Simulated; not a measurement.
LaP (model cell, started as wurtzite): from the cell to its phonons. Symmetry: P6_3/mmc, No. 194, hexagonal system. The conventional cell has a = 5.079 Å, b = 5.079 Å, c = 6.016 Å, α = 90.00°, β = 90.00°, γ = 120.00°. La has 5 P at 2.93 to 3.01 Å nearest. Nearest to P lie 5 La at 2.93 to 3.01 Å. Farther neighbours are not listed. The calculation used DFT PBE, scalar-relativistic, plane waves, PAW, with cutoff 420 eV, 9×9×6 k-mesh, 3×3×2 q-mesh, Gaussian occupations, smearing width 0.01 eV in one of its runs. The space group (within 0.01 Å) is P6_3/mmc, the volume per atom is 33.6 Å³ and the gap on the k-mesh is 0.241 eV. The highest optical mode at the zone centre (no LO-TO term) is 216 cm⁻¹ and the lowest optical zone-centre mode is 87.4 cm⁻¹. The lowest mode on the q mesh (acoustic modes at Γ apart) is 18.5 cm⁻¹, the highest frequency on the path or at a solved wavevector is 290 cm⁻¹ and the imaginary modes on the 3×3×2 q mesh are none. It took 2 runs, 7.7 min in all on 4 threads of Arm Neoverse V1, shared host (the runs of this entry). No mode is imaginary at the 6 irreducible wavevectors solved, but between them the interpolated path dips to 3.3i cm⁻¹, so stability is not settled. Without the field, the optical modes at Γ span 87 to 216 cm⁻¹. The structure was built from a prototype and need not be the compound's stable phase. The program's warnings: eigensolver not converged, phonon interpolation lacks quadrupole term and structure snapped to symmetry. The relaxed cell left the space group of the starting entry, even within 0.1 Å, so it may not be the phase that the entry, or a measurement on it, describes. The program warns that the interpolation holds no quadrupole term, so branches close to Γ can be off in this crystal. Spin-orbit coupling is left out, which can matter for the heavy elements here. A phonon run warned that its eigensolver left some bands unconverged in a pass. The starting cell was built on a prototype and not taken from a measurement, so the phase need not exist. These are harmonic frequencies at zero temperature: anharmonic shifts, linewidths and thermal expansion are left out.

[Hosts, paths, dates, database ids (printed as entryN), source tags and the programs' standing remarks are cut or masked in the printed files.]
